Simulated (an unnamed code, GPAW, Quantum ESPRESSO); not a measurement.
# Photoemission of graphene with a substitutional Fe in every 8 sites, part 9 of 10

What would XPS and angle-resolved spectra of graphene with a substitutional Fe in every 8 sites look like?

unnamed code, Quantum ESPRESSO 7.5 and GPAW 26.7.0; DFT, PBEsol, plane-wave PAW, default files, scalar-relativistic (the session's first sound run).

So far, work function, upper face (eV): step 2 (the plain sheet, PBEsol) 4.34; step 4 (bands, DOS and potential, PBEsol) 2.92; step 5 (with LDA) 3.22; step 7 (Quantum ESPRESSO: planar potential) 2.97; step 10 (the same cell in GPAW, PBEsol, GPAW) 2.94.

## (11) GPAW with atomic orbitals

This step: DFT, PBEsol, PAW datasets of GPAW, numerical atomic orbitals (LCAO), scalar-relativistic (GPAW 26.7.0).

An atomic-orbital basis pays off in large cells; this run shows what it costs in accuracy.

Contents of run.py:

```python
import json
import numpy as np
from ase import Atoms
from ase.parallel import paropen
from gpaw import GPAW, PW, FermiDirac, Mixer, MixerDif, setup_paths

setup_paths.insert(0, '.')
atoms = Atoms(['Fe', 'C', 'C', 'C', 'C', 'C', 'C', 'C'],
              cell=[[4.934, 0.0, 0.0], [-2.467, 4.272969, 0.0], [0.0, 0.0, 14.601052]],
              scaled_positions=[[0.332495, 0.666811, 0.541728], [0.665976, 0.333439, 0.475381], [0.334089, 0.167523, 0.474176], [0.159592, 0.83982, 0.481258], [0.15963, 0.320762, 0.481312], [0.831878, 0.665328, 0.474193], [0.831909, 0.167481, 0.474213], [0.678616, 0.839766, 0.481343]],
              pbc=(True, True, False),
              magmoms=[3.0, 0.0, 0.3, 0.3, 0.3, 0.3, 0.3, 0.3])
params = dict(mode='lcao',
              xc='PBEsol',
              kpts={'size': (12, 12, 1), 'gamma': True},
              occupations=FermiDirac(0.03),
              nbands=-8,
              maxiter=200,
              txt='gs.txt',
              basis='dzp',
              h=0.2,
              mixer=MixerDif(0.05, 8, 80),
              poissonsolver={'dipolelayer': 'xy'})
atoms.calc = calc = GPAW(**params)
atoms.get_potential_energy()
ef = calc.get_fermi_level()
nk, ns = len(calc.get_ibz_k_points()), calc.get_number_of_spins()
out = dict(free=atoms.get_potential_energy(force_consistent=True), ef=ef, nel=calc.get_number_of_electrons(), cell=atoms.cell[:], frac=atoms.get_scaled_positions(wrap=False),
           eig=[[calc.get_eigenvalues(k, s) for k in range(nk)] for s in range(ns)], forces=atoms.get_forces(apply_constraint=False), moments=atoms.get_magnetic_moments())
out['v'] = calc.get_electrostatic_potential().mean(axis=(0, 1))
out['site_potential'] = calc.get_atomic_electrostatic_potentials()
dos = calc.dos(shift_fermi_level=False)
e = ef + np.arange(-30, 12, 0.05)
out['e'], out['dos'] = e - ef, dos.raw_dos(e, width=0.15)
kpts = [[-0.333333, -0.333333, 0.0], [-0.366667, -0.366667, 0.0], [-0.4, -0.4, 0.0], [-0.433333, -0.433333, 0.0], ..., [-0.3, -0.4, 0.0]]  # list cut here
bands = calc.fixed_density(kpts=kpts, symmetry='off', txt='bands.txt')
out['band_e'] = [[bands.get_eigenvalues(k, s) for k in range(len(kpts))] for s in range(ns)]
bands.write('bands.gpw', mode='all')
with paropen('out.json', 'w') as f:
    json.dump(out, f, default=lambda a: a.tolist())
```

Launch:

```
$ gpaw-setup -f PBEsol Fe > setup.log
$ gpaw-setup -f PBEsol C > setup.log
$ OMP_NUM_THREADS=1 mpirun -n 4 gpaw python run.py > run.log
```

Numbers of over 12 decimals in the logs are rounded to 6 here.

Output:

```text
__  _  _
 | _ |_)|_||  |
 |__||  | ||/\| - 26.7.0

units:  Angstrom and eV
cores:  4
OpenMP: True

Versions:

Paths:

Git-hashes:

OMP_NUM_THREADS: 1

Environment variables:
  GPAW_CPUPY:          False
  GPAW_DEBUG:          False
  GPAW_MPI_BACKEND:    cgpaw
  GPAW_MPI_OPTIONS:    None
  GPAW_NO_C_EXTENSION: False
  GPAW_NO_GPU_MPI:     False
  GPAW_TRACE:          False
  GPAW_USE_GPUS:       False

Input parameters:
  mode=LCAO(),
  basis={'default': 'dzp'},
  h=0.2,
  kpts=MonkhorstPack(size=(12, 12, 1), gamma=True),
  maxiter=200,
  mixer=Pulay(name='pulay', nmaxold=8, beta=0.05, weight=80, sigma=0.015, g_ss=None),
  nbands=-8,
  occupations=Occupations(name='fermi-dirac', width=0.03, fixmagmom=False),
  poissonsolver=PoissonSolver(dipolelayer='xy'),
  xc=XC(name='PBEsol')

           Fe
         C     C C
           C C   C C

Atoms  # Å, Bohr magnetons
|   | symbol |         x |        y |        z |    initial magnetic moments |
|---|--------|-----------|----------|----------|-----------------------------|
| 0 |     Fe | -0.004492 | 2.849263 | 7.909799 | ( 0.0000,  0.0000,  3.0000) |
| 1 |      C |  2.463332 | 1.424775 | 6.941063 | ( 0.0000,  0.0000,  0.0000) |
| 2 |      C |  1.235116 | 0.715821 | 6.923468 | ( 0.0000,  0.0000,  0.3000) |
| 3 |      C | -1.284409 | 3.588525 | 7.026873 | ( 0.0000,  0.0000,  0.3000) |
| 4 |      C | -0.003705 | 1.370606 | 7.027662 | ( 0.0000,  0.0000,  0.3000) |
| 5 |      C |  2.463122 | 2.842926 | 6.923717 | ( 0.0000,  0.0000,  0.3000) |
| 6 |      C |  3.691463 | 0.715641 | 6.924009 | ( 0.0000,  0.0000,  0.3000) |
| 7 |      C |  1.276589 | 3.588294 | 7.028114 | ( 0.0000,  0.0000,  0.3000) |

Unit cell  # Å
| periodic |         x |        y |         z |   lengths |     angles |
|----------|-----------|----------|-----------|-----------|------------|
|      yes |  4.934000 | 0.000000 |  0.000000 |  4.934000 |  90.000000 |
|      yes | -2.467000 | 4.272969 |  0.000000 |  4.934000 |  90.000000 |
|       no |  0.000000 | 0.000000 | 14.601052 | 14.601052 | 120.000002 |

Number of symmetries: 1
Symmetry operations  # r_c * U_cc + t_c -> r_c
|   | kind |            matrix            |
|---|------|------------------------------|
| 0 |  E   |  1, 0, 0,  0, 1, 0,  0, 0, 1 |

BZ-sampling:
  Number of BZ points: 144
  Number of IBZ points: 74

  Monkhorst-Pack size: [12, 12, 1]
  Monkhorst-Pack shift: [0.041667, 0.041667, 0.0]

K-points  # in reciprocal-cell coordinates
|     |                                coordinates |     weight |
|-----|--------------------------------------------|------------|
|   0 | ( -0.00000000,  -0.00000000,   0.00000000) | 0.00694444 |
|   1 | ( -0.00000000,   0.08333333,   0.00000000) | 0.01388889 |
|   2 | ( -0.00000000,   0.16666667,   0.00000000) | 0.01388889 |
|   3 | ( -0.00000000,   0.25000000,   0.00000000) | 0.01388889 |
|   4 | ( -0.00000000,   0.33333333,   0.00000000) | 0.01388889 |
|   5 | ( -0.00000000,   0.41666667,   0.00000000) | 0.01388889 |
|   6 | ( -0.00000000,   0.50000000,   0.00000000) | 0.00694444 |
|   7 | (  0.08333333,  -0.41666667,   0.00000000) | 0.01388889 |
|   8 | (  0.08333333,  -0.33333333,   0.00000000) | 0.01388889 |
|   9 | (  0.08333333,  -0.25000000,   0.00000000) | 0.01388889 |
| ... |                                            |            |
|  73 | (  0.50000000,   0.50000000,   0.00000000) | 0.00694444 |

basis functions: 106
Spin-components: 2 (collinear spins)
Bands:           28
Projectors:      41
Spin-degeneracy: 1
Datatype:        <class 'complex'>

  Storage: CPU
  Wave functions: 7_028_224 bytes (1_757_056 per core)

Parallelization:
  kpt:    4
  domain: 1
  band:   1

Density:
  Valence electrons: 36.0
  Components: 2
  Grid points: [20 20 72]
  Charge: 0.0  # |e|

Potential:
  Grid points: [20 20 72]

species:
  Fe:
    name:    Iron
    Z:       26.0
    valence: 8
    core:    18
    charge:  0.0  # [|e|]
    compensation charges:
      type: gauss
      rc: 0.33  # [Å]
      lmax: 2
    cutoffs:
      filter: 2.06  # [Å]
      core: 2.67  # [Å]
    projectors
    | kind |    occ | energy [eV] | rcut [Å] |
    |------|--------|-------------|----------|
    |   4s |  2.000 |      -5.310 |    1.164 |
    |   4p |  0.000 |      -1.300 |    1.058 |
    |   3d |  6.000 |      -7.529 |    1.058 |
    |    s |        |      21.902 |    1.164 |
    |    p |        |      25.911 |    1.058 |
    |    d |        |      19.682 |    1.058 |

    LCAO basis set for Fe:
      Name: dzp
      File: Fe.dzp.basis.gz
      Number of radial functions: 5
      Number of spherical harmonics: 15
        l=0, rc=8.9688 Bohr: 4s-sz confined orbital
        l=2, rc=5.1719 Bohr: 3d-sz confined orbital
        l=0, rc=5.3281 Bohr: 4s-dz split-valence wave
        l=2, rc=3.0938 Bohr: 3d-dz split-valence wave
        l=1, rc=8.9688 Bohr: p-type Gaussian polarization
      Number of RI-basis functions 0

  C:
    name:    Carbon
    Z:       6.0
    valence: 4
    core:    2
    charge:  0.0  # [|e|]
    compensation charges:
      type: gauss
      rc: 0.20  # [Å]
      lmax: 2
    cutoffs:
      filter: 1.14  # [Å]
      core: 1.14  # [Å]
    projectors
    | kind |    occ | energy [eV] | rcut [Å] |
    |------|--------|-------------|----------|
    |   2s |  2.000 |     -13.648 |    0.635 |
    |   2p |  2.000 |      -5.232 |    0.635 |
    |    s |        |      13.563 |    0.635 |
    |    p |        |      21.979 |    0.635 |
    |    d |        |       0.000 |    0.635 |

    LCAO basis set for C:
      Name: dzp
      File: C.dzp.basis.gz
      Number of radial functions: 5
      Number of spherical harmonics: 13
        l=0, rc=5.5469 Bohr: 2s-sz confined orbital
        l=1, rc=6.6719 Bohr: 2p-sz confined orbital
        l=0, rc=3.0312 Bohr: 2s-dz split-valence wave
        l=1, rc=3.7500 Bohr: 2p-dz split-valence wave
        l=2, rc=6.6719 Bohr: d-type Gaussian polarization
      Number of RI-basis functions 0

Reference energy: -41747.883357  # eV

eigensolver:
  <gpaw.new.lcao.eigensolver.LCAOEigensolver object at 0x5f4b266e5340>
density mixing:
  Pulay-Mixer
  Linear mixing parameters: 0.05
  Old densities: 8
  Fourier metric: weight=80, sigma=0.015

occupation numbers:
  Fermi-Dirac:
    width: 0.0300  # eV

FastPoissonSolver using
    Stencil: 8*3+1=25 point O(h^6) finite-difference Laplacian
    FFT axes: [np.int64(0), np.int64(1)]
    FST axes: [np.int64(2)]

Dipole correction along z-axis
xc functional:
  name: PBEsol with 2 nearest neighbor stencil
interpolation: tri-quintic # 5. degree polynomial

           Fe
         C     C C
           C C   C C

[...]
core: 2.67  # [Å]
    projectors
    | kind |    occ | energy [eV] | rcut [Å] |
    |------|--------|-------------|----------|
    |   4s |  2.000 |      -5.310 |    1.164 |
    |   4p |  0.000 |      -1.300 |    1.058 |
    |   3d |  6.000 |      -7.529 |    1.058 |
    |    s |        |      21.902 |    1.164 |
    |    p |        |      25.911 |    1.058 |
    |    d |        |      19.682 |    1.058 |

    LCAO basis set for Fe:
      Name: dzp
      File: Fe.dzp.basis.gz
      Number of radial functions: 5
      Number of spherical harmonics: 15
        l=0, rc=8.9688 Bohr: 4s-sz confined orbital
        l=2, rc=5.1719 Bohr: 3d-sz confined orbital
        l=0, rc=5.3281 Bohr: 4s-dz split-valence wave
        l=2, rc=3.0938 Bohr: 3d-dz split-valence wave
        l=1, rc=8.9688 Bohr: p-type Gaussian polarization
      Number of RI-basis functions 0

  C:
    name:    Carbon
    Z:       6.0
    valence: 4
    core:    2
    charge:  0.0  # [|e|]
    compensation charges:
      type: gauss
      rc: 0.20  # [Å]
      lmax: 2
    cutoffs:
      filter: 1.14  # [Å]
      core: 1.14  # [Å]
    projectors
    | kind |    occ | energy [eV] | rcut [Å] |
    |------|--------|-------------|----------|
    |   2s |  2.000 |     -13.648 |    0.635 |
    |   2p |  2.000 |      -5.232 |    0.635 |
    |    s |        |      13.563 |    0.635 |
    |    p |        |      21.979 |    0.635 |
    |    d |        |       0.000 |    0.635 |

    LCAO basis set for C:
      Name: dzp
      File: C.dzp.basis.gz
      Number of radial functions: 5
      Number of spherical harmonics: 13
        l=0, rc=5.5469 Bohr: 2s-sz confined orbital
        l=1, rc=6.6719 Bohr: 2p-sz confined orbital
        l=0, rc=3.0312 Bohr: 2s-dz split-valence wave
        l=1, rc=3.7500 Bohr: 2p-dz split-valence wave
        l=2, rc=6.6719 Bohr: d-type Gaussian polarization
      Number of RI-basis functions 0

Reference energy: -41747.883357  # eV

eigensolver:
  <gpaw.new.lcao.eigensolver.LCAOEigensolver object at 0x5f4b267a5280>
density mixing:
  Pulay-Mixer
  Linear mixing parameters: 0.05
  Old densities: 8
  Fourier metric: weight=80, sigma=0.015

occupation numbers:
  Fermi-Dirac:
    width: 0.0300  # eV

FastPoissonSolver using
    Stencil: 8*3+1=25 point O(h^6) finite-difference Laplacian
    FFT axes: [np.int64(0), np.int64(1)]
    FST axes: [np.int64(2)]

Dipole correction along z-axis
xc functional:
  name: PBEsol with 2 nearest neighbor stencil
interpolation: tri-quintic # 5. degree polynomial

convergence criteria:
- Maximum [total energy] change in last 3 cyles: 0.0005 eV / valence electron
- Maximum integral of absolute [dens]ity change: 0.0001 electrons / valence electron
- Maximum integral of absolute [eigenst]ate change: 4e-08 eV^2 / valence electron
maximum number of iterations: 200

SCF iterations
|iter     |      energy | eigst |  dens |  magmom |
|---------|-------------|-------|-------|---------|
|iter:   1|  -69.390375 |      c|       |  +4.7575|
|iter:   2|  -69.012716 |      c| -0.61 |  +4.5639|
|iter:   3|  -67.936806 |      c| -0.65 |  +3.6893|
|iter:   4|  -67.778642 |      c| -0.82 |  +2.5664|
|iter:   5|  -67.738836 |      c| -1.07 |  +2.5595|
|iter:   6|  -67.933634 |      c| -1.08 |  +1.5956|
|iter:   7|  -67.936504 |      c| -1.38 |  +1.5706|
|iter:   8|  -68.087669 |      c| -1.39 |  +0.6249|
|iter:   9|  -68.125966 |      c| -1.74 |  +0.4828|
|iter:  10|  -68.148531 |      c| -1.66 |  +0.2678|
|iter:  11|  -68.115890 |      c| -1.81 |  +0.5274|
|iter:  12|  -68.172616 |      c| -1.72 |  +0.0366|
|iter:  13|  -68.179378 |      c| -2.01 |  -0.0626|
|iter:  14|  -68.180318c|      c| -2.16 |  -0.0839|
|iter:  15|  -68.183637c|      c| -2.18 |  -0.0510|
|iter:  16|  -68.183835c|      c| -2.56 |  -0.0484|
|iter:  17|  -68.183915c|      c| -2.61 |  -0.0459|
|iter:  18|  -68.184610c|      c| -2.64 |  -0.0093|
|iter:  19|  -68.184616c|      c| -3.04 |  -0.0139|
|iter:  20|  -68.184716c|      c| -3.08 |  -0.0000|
|iter:  21|  -68.184722c|      c| -3.32 |  +0.0004|
|iter:  22|  -68.184731c|      c| -3.38 |  +0.0018|
|iter:  23|  -68.184747c|      c| -3.42 |  +0.0030|
|iter:  24|  -68.184759c|      c| -3.47 |  +0.0024|
|iter:  25|  -68.184768c|      c| -3.54 |  +0.0021|
|iter:  26|  -68.184787c|      c| -3.61 |  +0.0019|
|iter:  27|  -68.184788c|      c| -3.87 |  +0.0018|
|iter:  28|  -68.184795c|      c| -3.89 |  +0.0007|
|iter:  29|  -68.184795c|      c| -4.09c|  +0.0006|

Converged in 29 steps
Energy contributions relative to reference atoms: (reference = -41747.883357)

Energy contributions:
  Kinetic:          98.724577
  Coulomb:         -90.280732
  Zero:              1.993768
  External:          0.000000
  Xc:              -78.621679
  Entropy:          -0.001459
  Spinorbit:         0.000000
  ----------------------------
  Free energy:     -68.185525
  Extrapolated:    -68.184795

dipole moment: (-1.208671, 0.657561, 0.310083)  # |e|*Ang

Total magnetic moment: (0.000000, 0.000000, 0.000636)

Local magnetic moments
|        x |        y |         z |
|----------|----------|-----------|
| 0.000000 | 0.000000 | -0.000775 |  # Fe   0
| 0.000000 | 0.000000 |  0.000159 |  # C    1
| 0.000000 | 0.000000 | -0.000227 |  # C    2
| 0.000000 | 0.000000 |  0.000246 |  # C    3
| 0.000000 | 0.000000 |  0.000247 |  # C    4
| 0.000000 | 0.000000 | -0.000227 |  # C    5
| 0.000000 | 0.000000 | -0.000228 |  # C    6
| 0.000000 | 0.000000 |  0.000247 |  # C    7

Fermi level: -3.291
Eigenvalues  # (at kpt = [-0.000, -0.000, 0.000])
| band index |      eig [eV] | occ [0-1] |      eig [eV] | occ [0-1] |
|------------|---------------|-----------|---------------|-----------|
|          0 |       -22.204 |     1.000 |       -22.204 |     1.000 |
|        ... |               |           |               |           |
|         11 |        -7.115 |     1.000 |        -7.115 |     1.000 |
|         12 |        -7.113 |     1.000 |        -7.114 |     1.000 |
|         13 |        -5.078 |     1.000 |        -5.078 |     1.000 |
|         14 |        -5.077 |     1.000 |        -5.077 |     1.000 |
|         15 |        -4.892 |     1.000 |        -4.890 |     1.000 |
|         16 |        -3.347 |     0.867 |        -3.349 |     0.875 |
|         17 |        -3.347 |     0.866 |        -3.349 |     0.873 |
|         18 |        -3.297 |     0.553 |        -3.294 |     0.524 |
|         19 |        -1.521 |     0.000 |        -1.519 |     0.000 |
|         20 |        -1.375 |     0.000 |        -1.375 |     0.000 |
|         21 |        -1.374 |     0.000 |        -1.374 |     0.000 |
|         22 |         0.722 |     0.000 |         0.722 |     0.000 |
|         23 |         0.723 |     0.000 |         0.723 |     0.000 |
|         24 |         4.694 |     0.000 |         4.695 |     0.000 |
|         25 |         4.871 |     0.000 |         4.871 |     0.000 |
|         26 |         4.883 |     0.000 |         4.883 |     0.000 |
|         27 |         6.563 |     0.000 |         6.563 |     0.000 |

No gap
No difference between direct/indirect transitions
vacuum-level: 0.000  # V
Workfunctions: 1.960, 4.622 eV (top, bottom)

Forces  # eV/Ang
|        x |        y |        z |
|----------|----------|----------|
| -0.00248 |  0.00105 |  0.26050 |  # Fe   0
|  0.06444 | -0.02945 |  0.09507 |  # C    1
| -0.01179 |  0.04799 | -0.03293 |  # C    2
|  0.13991 | -0.07682 | -0.09107 |  # C    3
|  0.05897 |  0.13766 | -0.09596 |  # C    4
| -0.05077 | -0.01523 | -0.03503 |  # C    5
| -0.07607 |  0.04010 | -0.03550 |  # C    6
| -0.08559 | -0.11399 | -0.09354 |  # C    7

```

This step gave:

```yaml
free_energy: -68.1855 eV
fermi_energy: -3.291 eV
site_moments: -0.001, 0, 0, 0, 0, 0, 0, 0 μB
work_function_upper_face: 1.960 eV
work_function_lower_face: 4.622 eV
dos_at_the_fermi_level: 1.042 states/eV/cell
```

A(k,E), total, spin up over k along the path and E. Zero: Fermi level.

Ten even steps from '0' (0.00 eV⁻¹) to '9' (1.44 eV⁻¹), each cell a mean:
```
001510002332113222212310022100
224212234630002454333500013322
363122233232125643211152322443
720001221135762000000015432248
342111012000000001100000001442
000000000232123321011111233100
564444443444554333333457644456
011100000100000111111000001100
541000111222321000000023345555
125300000147776532111343321111
001320013630002311102200002100
322344454100000143221000000123
012354111123333111111454443210
111114520000000002456200000011
000001112113432244695444200100
000112423442123323534311221000
000000397312222336300255621000
000003535730002770001100042000
000043000157875120000000004000
000534200000000002100000000400
005430000000000001100000000110
052000000000000000210000000041
```
Columns: k along the path (Å⁻¹) from 0 to 4.02; rows upwards: E (eV) from -9.7 to 3.77.

Peaks of A(k,E) at the labelled points: for each region the eleven nearest the zero at most, each over 6 % of that point's highest, less those above the energy where the solved bands run out; weight and spread sum the levels within three half widths or 0.3 eV, so near peaks share levels. Peaks of the spectral function:

```
point  weight on  E (eV)  A (1/eV)  weight near the peak  rms spread of levels (eV)
    K      total   -4.36      1.47                 0.434                      0.036
    K      total    -3.4     1.453                 0.339                          0
    K      total   -3.06     1.621                 0.382                          0
    K      total   -1.66     5.105                 1.291                          0
    K      total    -0.2     4.453                  1.23                      0.028
    K      total    1.44     6.058                  1.48                          0
    K      total    1.76     3.472                 0.774                      0.001
    K      total     2.2     2.232                 0.512                          0
    K      total    2.78      1.85                 0.443                          0
    Γ      total   -7.62     6.771                 1.699                          0
    Γ      total   -6.42     1.594                 0.386                          0
    Γ      total    -5.3     3.909                 0.978                      0.002
    Γ      total   -3.82     3.496                 0.872                      0.001
    Γ      total   -1.78     7.136                 1.981                      0.058
    Γ      total   -0.02     4.633                 1.285                      0.026
    Γ      total    1.78      6.19                 1.637                      0.033
    M      total   -7.62     0.428                   0.1                          0
    M      total    -6.4      4.53                 1.206                       0.02
    M      total    -5.3     4.028                 1.006                      0.002
    M      total   -3.82     4.172                 1.043                      0.001
    M      total   -1.78     3.363                 1.339                      0.093
    M      total    -1.6     2.846                 1.339                      0.093
    M      total   -0.04     5.794                 1.571                      0.024
    M      total    1.92     5.327                 1.454                      0.045
```

(Continued in part 10 of 10.)

[Logs are printed without paths, hosts, clocks, repeated set-up lines and the standing remarks that a program may print on its own settings, such as how far it seeks lower states.]

[Hosts, paths, dates, database ids (printed as entryN), source tags and the programs' standing remarks are cut or masked in the printed files.]

[Maps of the electrostatic potential energy from the unnamed code leave out the sawtooth potential of an applied field or a dipole correction, so their vacuum need not be flat; work functions include it.]
